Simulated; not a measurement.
# Ba on Al(111): change of the work function

Aim: the work function of Al(111) at several coverages of Ba (fcc site), and the dipole that each adsorbate carries.

Method: plane-wave DFT, PBE, built-in PAW.

## (1) Set-up

The cell holds 4 atoms: 4 Al. Cell: a = 2.864 Å, b = 2.864 Å, c = 25.015 Å, α = 90.0°, β = 90.0°, γ = 60.0°. Vacuum lies along c.

## (2) The clean slab

The bare slab comes first, as the zero from which every change is counted. The two lowest layers are held at bulk places and the upper ones relax. The dipole correction removes the false field that a one-sided slab makes across the periodic vacuum, so each face gets a flat vacuum level of its own.

input.yaml reads:

```yaml
crystal:
  lattice:
    - [2.8637824638, 0.0, 0.0]
    - [1.4318912319, 2.4801083646, 0.0]
    - [0.0, 0.0, 25.0148057707]
  atoms:
    - { symbol: Al, position: [0.0, 0.0, 0.3597869231] }
    - { symbol: Al, position: [0.3333333333, 0.3333333333, 0.4532623077] }
    - { symbol: Al, position: [0.6666666667, 0.6666666667, 0.5467376923] }
    - { symbol: Al, position: [0.0, 0.0, 0.6402130769] }
kpoints:
  mp_grid: { grid: [12, 12, 1] }
hamiltonian:
  xc: pbe
scf:
  occupations: { method: fermi_dirac, width: 0.1 }
  convergence: { dr2_threshold: 1.0e-08 }
efield:
  axis: 3
  dipole_correction: true
  ramp_position: 0.97
  ramp_width: 0.06
relax:
  f_tol: 0.02
  max_steps: 60
  constraints: [{ sites: [0, 1] }]
output:
  write_potential: true
  write_density: true
  volumetric_format: npy
```

The run is started by

```console
> dft run input.yaml --threads 2 --pin off --max-ram 4096MiB --backend cpu --events-out ev --progress --plain --runs-dir out
```

Numbers of over 12 decimals in the logs are rounded to 6 here.

Log:

```text
Engine: dft, aarch64-unknown-linux-gnu
Pseudopotentials: kind: paw
Pseudopotential: Al, paw, valence charge 3, recommended cutoff 420 eV (normal), Al.paw
Functional definition: PBE
  parameter kappa = 0.804
  parameter beta = 0.066725
  exchange = pbe_x(kappa = kappa, mu = beta*pi^2/3)
  correlation = pbe_c(beta = beta)
Crystal: 4 atoms, lattice volume = 177.667 Å³
Basis set: ecut = 420 eV, 3467 PW (Γ), exchange–correlation on 40×40×360 points (8 copies of the dense FFT grid, shifted against one another)
Bands: 10, of which v1, the nominal top of the filled ones, is band 6 counted from 1 (5 counted from 0)
Symmetry: 6 space group operations
k-points: 19 of 144 (time reversal used)
Non-local potential: Al, projectors of the file, l = 0: 2, l = 1: 2, l = 2: 1
PAW form: soft (Blöchl's): semilocal exchange-correlation on the pseudo side does not see the compensation charge
PAW one-centre angular grid: Al, 110 points (default); XC on 64 Gauss nodes
Initial density: superposition of atomic densities (neutral atoms: chi_scale 0, normalization atom), corrected by the library's trained network
Initial wavefunctions: pseudopotential atomic-orbital guess
Functional: x = pbe(κ = 0.804, μ = 0.219515), c = pbe(β = 0.066725)
SCF iter   1: F=—  HF=-2149.281065 eV  |F-HF|=—  |Δ(HF+E_count)|=         —  Δρ=1.37e-3  dr2=4.13e-2  ethr=1.77e-3  p=-0.000 e·Å  D=-1.79e-14 V/Å  ΔV_dip=0.00 eV  dr2_dipole=1.23e-6  V_vac-E_F(+/−)=3.96/3.96 eV  ⟨swp⟩=8.2  Hψ=1709  notcnv=0
efield: sawtooth ramp at fractional position 0.9700 (set: `efield.ramp_position`, or a place that a band, a saddle search or an elastic batch's reference lends), width 0.0600; the density the first Hamiltonian is built on has a dipole p = -0.000 e·Å; the dipole correction subtracts the counter field D = -1.79e-14 V/Å, which shifts the + side's vacuum level by +0.00 eV against the − side's; the planar-averaged density in the ramp window peaks in size at 6.8e-6 e/Å³
preconditioner: auto → LDOS  [metal: Δε(μ)=0.035 eV  Ē_g=6.481 eV  σ=0.100 eV  W_gap=0.09  n_scr=12 (ndim 8)  ℏωp=9.7 eV  f_vac=0.517  D(μ)=1.93/eV (n_scr^D=10)  β→1.0]
SCF iter   2: F=—  HF=-2149.278663 eV  |F-HF|=—  |Δ(HF+E_count)|=   2.40e-3  Δρ=4.15e-4  dr2=5.50e-4  ethr=3.44e-4  p=-0.000 e·Å  D=-2.16e-5 V/Å  ΔV_dip=0.00 eV  dr2_dipole=9.75e-7  V_vac-E_F(+/−)=4.05/4.05 eV  ⟨swp⟩=1.4  Hψ=364  notcnv=0
SCF iter   3: F=—  HF=-2149.278781 eV  |F-HF|=—  |Δ(HF+E_count)|=   1.18e-4  Δρ=1.46e-4  dr2=1.74e-4  ethr=4.59e-6  p=-0.000 e·Å  D=-1.14e-5 V/Å  ΔV_dip=0.00 eV  dr2_dipole=2.68e-9  V_vac-E_F(+/−)=4.05/4.05 eV  ⟨swp⟩=2.3  Hψ=349  notcnv=0
SCF iter   4: F=—  HF=-2149.278775 eV  |F-HF|=—  |Δ(HF+E_count)|=   6.25e-6  Δρ=2.72e-5  dr2=6.01e-6  ethr=1.45e-6  p=-0.000 e·Å  D=-4.98e-6 V/Å  ΔV_dip=0.00 eV  dr2_dipole=2.20e-9  V_vac-E_F(+/−)=4.05/4.05 eV  ⟨swp⟩=2.6  Hψ=311  notcnv=0
SCF iter   5: F=—  HF=-2149.278723 eV  |F-HF|=—  |Δ(HF+E_count)|=   5.25e-5  Δρ=8.22e-6  dr2=2.22e-7  ethr=5.01e-8  p=-0.000 e·Å  D=-2.02e-6 V/Å  ΔV_dip=0.00 eV  dr2_dipole=6.48e-11  V_vac-E_F(+/−)=4.05/4.05 eV  ⟨swp⟩=2.3  Hψ=315  notcnv=0
SCF iter   6: F=—  HF=-2149.278723 eV  |F-HF|=—  |Δ(HF+E_count)|=   3.20e-7  Δρ=1.90e-6  dr2=2.67e-8  ethr=1.85e-9  p=-0.000 e·Å  D=-6.66e-7 V/Å  ΔV_dip=0.00 eV  dr2_dipole=4.13e-15  V_vac-E_F(+/−)=4.05/4.05 eV  ⟨swp⟩=2.4  Hψ=314  notcnv=0
SCF iter   7: F=-2149.278723 eV  HF=-2149.278723 eV  |F-HF|=4.15e-9  |Δ(HF+E_count)|=   1.70e-8  Δρ=3.92e-7  dr2=9.37e-10  ethr=8.33e-11  p=-0.000 e·Å  D=-7.30e-8 V/Å  ΔV_dip=0.00 eV  dr2_dipole=1.46e-13  V_vac-E_F(+/−)=4.05/4.05 eV  ⟨swp⟩=9.1  Hψ=1233  notcnv=0
SCF 1 converged in 7 iterations: F = -2149.278723 eV  dr2 = 9.37e-10
  greatest PAW one-centre occupation: 0.462 electrons in one spin orbital (limit 2), on the Al atom at site 0 (counted from 0), in its partial waves of l = 0
relax step   1: F+E_penalty+E_count = -2149.27872285 eV  Δ(F+E_penalty+E_count) = +0.000e0 eV  max|allowed force component| = 1.320e-1 eV/Å  Δτ_max = 0.0000 Å  (7 SCF iters, accepted)
Initial density: handed on by an earlier stage of this run
Initial wavefunctions: those handed on with the density
iter 1 solved again at ethr=3.27e-4 eV; its pass at ethr=3.10e-3 eV (dr2=3.92e-2 eV) is discarded
SCF iter   1: F=—  HF=-2149.285072 eV  |F-HF|=—  |Δ(HF+E_count)|=         —  Δρ=1.34e-3  dr2=3.83e-2  ethr=3.27e-4  p=-0.000 e·Å  D=-7.52e-8 V/Å  ΔV_dip=0.00 eV  dr2_dipole=4.72e-3  V_vac-E_F(+/−)=4.05/4.05 eV  ⟨swp⟩=1.2  Hψ=1170  notcnv=0
efield: sawtooth ramp at fractional position 0.9700 (set: `efield.ramp_position`, or a place that a band, a saddle search or an elastic batch's reference lends), width 0.0600; the density the first Hamiltonian is built on has a dipole p = -0.000 e·Å; the dipole correction subtracts the counter field D = -7.52e-8 V/Å, which shifts the + side's vacuum level by +0.00 eV against the − side's; the planar-averaged density in the ramp window peaks in size at 1.7e-7 e/Å³
preconditioner: auto → LDOS  [metal: Δε(μ)=0.063 eV  Ē_g=6.503 eV  σ=0.100 eV  W_gap=0.15  n_scr=12 (ndim 8)  ℏωp=9.7 eV  f_vac=0.521  D(μ)=1.95/eV (n_scr^D=10)  β→1.0]
SCF iter   2: F=—  HF=-2149.281980 eV  |F-HF|=—  |Δ(HF+E_count)|=   3.09e-3  Δρ=4.25e-4  dr2=1.25e-3  ethr=3.19e-4  p=0.000 e·Å  D=1.82e-7 V/Å  ΔV_dip=-0.00 eV  dr2_dipole=2.59e-4  V_vac-E_F(+/−)=4.03/4.03 eV  ⟨swp⟩=2.1  Hψ=258  notcnv=0
SCF iter   3: F=—  HF=-2149.281849 eV  |F-HF|=—  |Δ(HF+E_count)|=   1.31e-4  Δρ=1.92e-4  dr2=2.96e-4  ethr=1.04e-5  p=0.000 e·Å  D=6.48e-5 V/Å  ΔV_dip=-0.00 eV  dr2_dipole=1.61e-6  V_vac-E_F(+/−)=4.02/4.02 eV  ⟨swp⟩=2.4  Hψ=337  notcnv=0
SCF iter   4: F=—  HF=-2149.281822 eV  |F-HF|=—  |Δ(HF+E_count)|=   2.67e-5  Δρ=2.12e-5  dr2=3.32e-6  ethr=2.46e-6  p=0.000 e·Å  D=8.41e-5 V/Å  ΔV_dip=-0.00 eV  dr2_dipole=8.88e-8  V_vac-E_F(+/−)=4.02/4.02 eV  ⟨swp⟩=2.3  Hψ=272  notcnv=0
SCF iter   5: F=—  HF=-2149.281817 eV  |F-HF|=—  |Δ(HF+E_count)|=   5.30e-6  Δρ=7.09e-6  dr2=1.97e-7  ethr=2.77e-8  p=0.000 e·Å  D=7.28e-5 V/Å  ΔV_dip=-0.00 eV  dr2_dipole=1.99e-8  V_vac-E_F(+/−)=4.02/4.02 eV  ⟨swp⟩=2.4  Hψ=343  notcnv=0
SCF iter   6: F=—  HF=-2149.281817 eV  |F-HF|=—  |Δ(HF+E_count)|=   1.41e-7  Δρ=1.36e-6  dr2=1.11e-8  ethr=1.64e-9  p=0.000 e·Å  D=6.54e-5 V/Å  ΔV_dip=-0.00 eV  dr2_dipole=2.37e-11  V_vac-E_F(+/−)=4.02/4.02 eV  ⟨swp⟩=2.5  Hψ=297  notcnv=0
SCF iter   7: F=-2149.281817 eV  HF=-2149.281817 eV  |F-HF|=2.26e-9  |Δ(HF+E_count)|=   5.33e-9  Δρ=3.42e-7  dr2=9.00e-10  ethr=8.33e-11  p=0.000 e·Å  D=6.31e-5 V/Å  ΔV_dip=-0.00 eV  dr2_dipole=5.33e-14  V_vac-E_F(+/−)=4.02/4.02 eV  ⟨swp⟩=9.1  Hψ=1236  notcnv=0
SCF 2 converged in 7 iterations: F = -2149.281817 eV  dr2 = 9.00e-10
  greatest PAW one-centre occupation: 0.463 electrons in one spin orbital (limit 2), on the Al atom at site 3 (counted from 0), in its partial waves of l = 0
relax step   2: F+E_penalty+E_count = -2149.28181683 eV  Δ(F+E_penalty+E_count) = -3.094e-3 eV  max|allowed force component| = 5.697e-2 eV/Å  Δτ_max = 0.0619 Å  (7 SCF iters, accepted)
SCF iter   1: F=—  HF=-2149.282212 eV  |F-HF|=—  |Δ(HF+E_count)|=         —  Δρ=2.15e-4  dr2=1.06e-3  ethr=4.10e-5  p=0.000 e·Å  D=6.31e-5 V/Å  ΔV_dip=-0.00 eV  dr2_dipole=1.83e-4  V_vac-E_F(+/−)=4.02/4.02 eV  ⟨swp⟩=2.3  Hψ=665  notcnv=0
efield: sawtooth ramp at fractional position 0.9700 (set: `efield.ramp_position`, or a place that a band, a saddle search or an elastic batch's reference lends), width 0.0600; the density the first Hamiltonian is built on has a dipole p = 0.000 e·Å; the dipole correction subtracts the counter field D = 6.31e-5 V/Å, which shifts the + side's vacuum level by -0.00 eV against the − side's; the planar-averaged density in the ramp window peaks in size at 5.2e-8 e/Å³
preconditioner: auto → LDOS  [metal: Δε(μ)=0.068 eV  Ē_g=6.492 eV  σ=0.100 eV  W_gap=0.16  n_scr=12 (ndim 8)  ℏωp=9.7 eV  f_vac=0.520  D(μ)=1.91/eV (n_scr^D=10)  β→1.0]
SCF iter   2: F=—  HF=-2149.282106 eV  |F-HF|=—  |Δ(HF+E_count)|=   1.05e-4  Δρ=1.28e-4  dr2=8.40e-5  ethr=8.82e-6  p=0.000 e·Å  D=7.97e-5 V/Å  ΔV_dip=-0.00 eV  dr2_dipole=8.18e-7  V_vac-E_F(+/−)=4.02/4.02 eV  ⟨swp⟩=1.6  Hψ=363  notcnv=0
SCF iter   3: F=—  HF=-2149.282096 eV  |F-HF|=—  |Δ(HF+E_count)|=   1.06e-5  Δρ=2.29e-5  dr2=9.96e-6  ethr=7.00e-7  p=-0.000 e·Å  D=-1.38e-5 V/Å  ΔV_dip=0.00 eV  dr2_dipole=1.95e-6  V_vac-E_F(+/−)=4.02/4.02 eV  ⟨swp⟩=2.7  Hψ=381  notcnv=0
SCF iter   4: F=—  HF=-2149.282096 eV  |F-HF|=—  |Δ(HF+E_count)|=   1.92e-7  Δρ=5.61e-6  dr2=6.74e-7  ethr=8.30e-8  p=-0.000 e·Å  D=-3.55e-5 V/Å  ΔV_dip=0.00 eV  dr2_dipole=1.17e-7  V_vac-E_F(+/−)=4.02/4.02 eV  ⟨swp⟩=1.4  Hψ=224  notcnv=0
SCF iter   5: F=-2149.282096 eV  HF=-2149.282096 eV  |F-HF|=7.79e-9  |Δ(HF+E_count)|=   4.76e-8  Δρ=9.72e-7  dr2=3.57e-9  ethr=8.33e-11  p=-0.000 e·Å  D=-4.17e-5 V/Å  ΔV_dip=0.00 eV  dr2_dipole=4.91e-10  V_vac-E_F(+/−)=4.02/4.02 eV  ⟨swp⟩=8.5  Hψ=1456  notcnv=0
SCF 3 converged in 5 iterations: F = -2149.282096 eV  dr2 = 3.57e-9
  greatest PAW one-centre occupation: 0.463 electrons in one spin orbital (limit 2), on the Al atom at site 0 (counted from 0), in its partial waves of l = 0
relax step   3: F+E_penalty+E_count = -2149.28209604 eV  Δ(F+E_penalty+E_count) = -2.792e-4 eV  max|allowed force component| = 2.389e-3 eV/Å  Δτ_max = 0.0093 Å  (5 SCF iters, accepted)
NSCF: frozen V_eff on 19 k-points
the band table was solved once a step of the walk had ended and its energy, with any forces and stress, was formed, with the checks that follow a solve (2035 applications of the Hamiltonian). They found nothing against the state; the energy, forces and stress were not computed again (output.eigenvalues in the input reference)
WARN: The input density's exchange-correlation potential varies sharply where the density is thin. Do not read a vacuum level from v_tot or v_xc, or from such a field of the output density. On a cell that repeats whose density bears no net charge and no dipole along the vacuum's axis use v_es (v_loc + v_h of the components); under efield.dipole_correction with no amplitude use v_es + v_field, which holds any external [...]
SCF converged after 5 iterations
Free energy (F): -2149.282096 eV
Harris-Foulkes:  -2149.282096 eV  (|F-HF|=7.79e-9)
Internal energy: -2149.219587 eV  (E = F + TS)
E sigma→0 (E₀):  -2149.250841 eV
Entropy (-TS):   -0.062509 eV (-15.627 meV/atom)
Fermi energy:    0.479266 eV
Dipole field:    D = -0.000073 V/Å  (p = -0.000072 e·Å, saw-weighted, corrected)
Work function:   Φ+ = 4.0205 eV   Φ− = 4.0187 eV
Levels:          The Fermi level and band energies are counted from a zero that moves with the ramp; work functions are not
--- Per-component energies (eV) ---
  E_band       = -44.413710
  E_kinetic    = 87.546440
  E_local      = -3014.590194  (includes V_loc(G=0)·N_el)
  E_nonlocal   = 41.703702
  E_hartree    = 1484.218628
  E_xc         = -156.809171
  E_vxc        = -112.957825  (∫ρ·V_xc dr)
  E_paw        = -1869.225999  (= ΣΔE_a)
  E_vpaw       = -14.554873  (= ΣTr[D̂ρ^β])
  E_aug_tail   = -0.000009  (compensation charges beyond the density's cutoff)
  E_efield     = 0.000000  (sawtooth field / dipole correction)
  E_vefield    = -0.000024  (∫n·V_field dr)
  E_ewald      = 1277.937017
  E_smearing   = -0.062509  (= −TS)
  E_closure    = -0.000000  (closes the sum)
  Σ components = -2149.282096   (vs F -2149.282096, Δ=0.00e0)
--- Forces (eV/Å), atoms counted from 1 ---
  atom   1  Al    -0.00000000     0.00000000     0.01001900
  atom   2  Al    -0.00000000     0.00000000    -0.01099822
  atom   3  Al     0.00000000    -0.00000000    -0.00139935
  atom   4  Al    -0.00000000    -0.00000000     0.00238930
  max |Σ_I F_I| component: 1.07e-5 eV/Å
--- Band table (eV; the first three rows and the last of 19) ---
  k-point 0: bands = ["-10.3221", "-9.2285", "-7.6200", "-5.3461", "-2.8883", "0.0394", "2.5925", "4.0136", "4.4355", "5.4494"]
  k-point 1: bands = ["-10.1555", "-9.0628", "-7.4556", "-5.1818", "-2.7320", "0.1950", "2.7478", "4.1769", "4.6017", "5.6108"]
  k-point 2: bands = ["-9.6568", "-8.5668", "-6.9634", "-4.6912", "-2.2635", "0.6555", "3.1920", "4.6420", "5.0801", "5.6506"]
  k-point 18: bands = ["-2.6054", "-2.5276", "-2.5272", "-1.6010", "-1.5972", "-1.4746", "-0.1635", "-0.1632", "0.8321", "2.3628"]
--- Relaxed structure (3 steps of the walk, 3 accepted, 0 SCFs on fresh bases) ---
  F+E_penalty+E_count = -2149.28209604 eV   max|allowed force component| = 2.389e-3 eV/Å
  atoms:
    - { symbol: Al, position: [0.0, 0.0, 0.3597869231] }
    - { symbol: Al, position: [0.333333, 0.333333, 0.453262] }
    - { symbol: Al, position: [0.666667, 0.666667, 0.544636] }
    - { symbol: Al, position: [0, 0, 0.637923] }
```

Run time: 9.4 s. Hardware: 2 threads of Arm Neoverse N1, shared host; peak memory 0.35 GiB; 18 s of CPU time.

Step by step:

```
step  energy less that of the first step (eV)  largest force component (eV/Å)
   1                                   0.0000                          0.1320
   2                                  -0.0031                          0.0570
   3                                  -0.0034                          0.0024
```

Forces are held to the 6 operations that the run works with; a distortion that breaks them can't arise in this run.

The atoms that moved most (Å):

| atom | dx | dy | dz | length |
| --- | --- | --- | --- | --- |
| Al4 | 0.000 | 0.000 | -0.057 | 0.057 |
| Al3 | 0.000 | 0.000 | -0.053 | 0.053 |

Numbers from this step:

- energy at zero smearing: -2149.2508 eV
- work function, upper face: 4.021 eV
- dipole along the normal: -7.20e-5 e·Å

Running mean over 2.338 Å of the planar mean; the ramp of the sawtooth is left out. The electron's electrostatic potential energy less the Fermi level by z:

```
z (Å)  electron's electrostatic potential energy less the Fermi level (eV)
  3.5                                                                 4.02
  4.0                                                                 4.02
  4.5                                                                 4.02
  5.0                                                                 4.01
  5.5                                                                 3.99
  6.0                                                                 3.92
  6.5                                                                 3.69
  7.0                                                                 2.91
  7.5                                                                0.996
  8.0                                                                -1.37
  8.5                                                                -3.48
  9.0                                                                -4.40
  9.5                                                                -4.56
 10.0                                                                -4.58
 10.5                                                                -4.60
 11.0                                                                -4.61
 11.5                                                                -4.65
 12.0                                                                -4.78
 12.5                                                                -4.81
 13.0                                                                -4.77
 13.5                                                                -4.65
 14.0                                                                -4.62
 14.5                                                                -4.62
 15.0                                                                -4.59
 15.5                                                                -4.56
 16.0                                                                -4.37
 16.5                                                                -3.33
 17.0                                                                -1.17
 17.5                                                                 1.19
 18.0                                                                 3.02
 18.5                                                                 3.72
 19.0                                                                 3.93
 19.5                                                                 3.99
 20.0                                                                 4.01
 20.5                                                                 4.02
 21.0                                                                 4.02
 21.5                                                                 4.02
```

The relaxation took 3 steps and lowered the energy by 0.0034 eV; the largest force on the free atoms ends at 0.0024 eV/Å.

The work function of the upper face is 4.02 eV.

(Part 1 of 3 ends here.)

[Logs are printed without paths, hosts, clocks, repeated set-up lines and the standing remarks that a program may print on its own settings, such as how far it seeks lower states.]

[Hosts, paths, dates, database ids (printed as entryN), source tags and the programs' standing remarks are cut or masked in the printed files.]

[Maps of the electrostatic potential energy from the program leave out the sawtooth potential of an applied field or a dipole correction, so their vacuum need not be flat; planar profiles and work functions include it.]
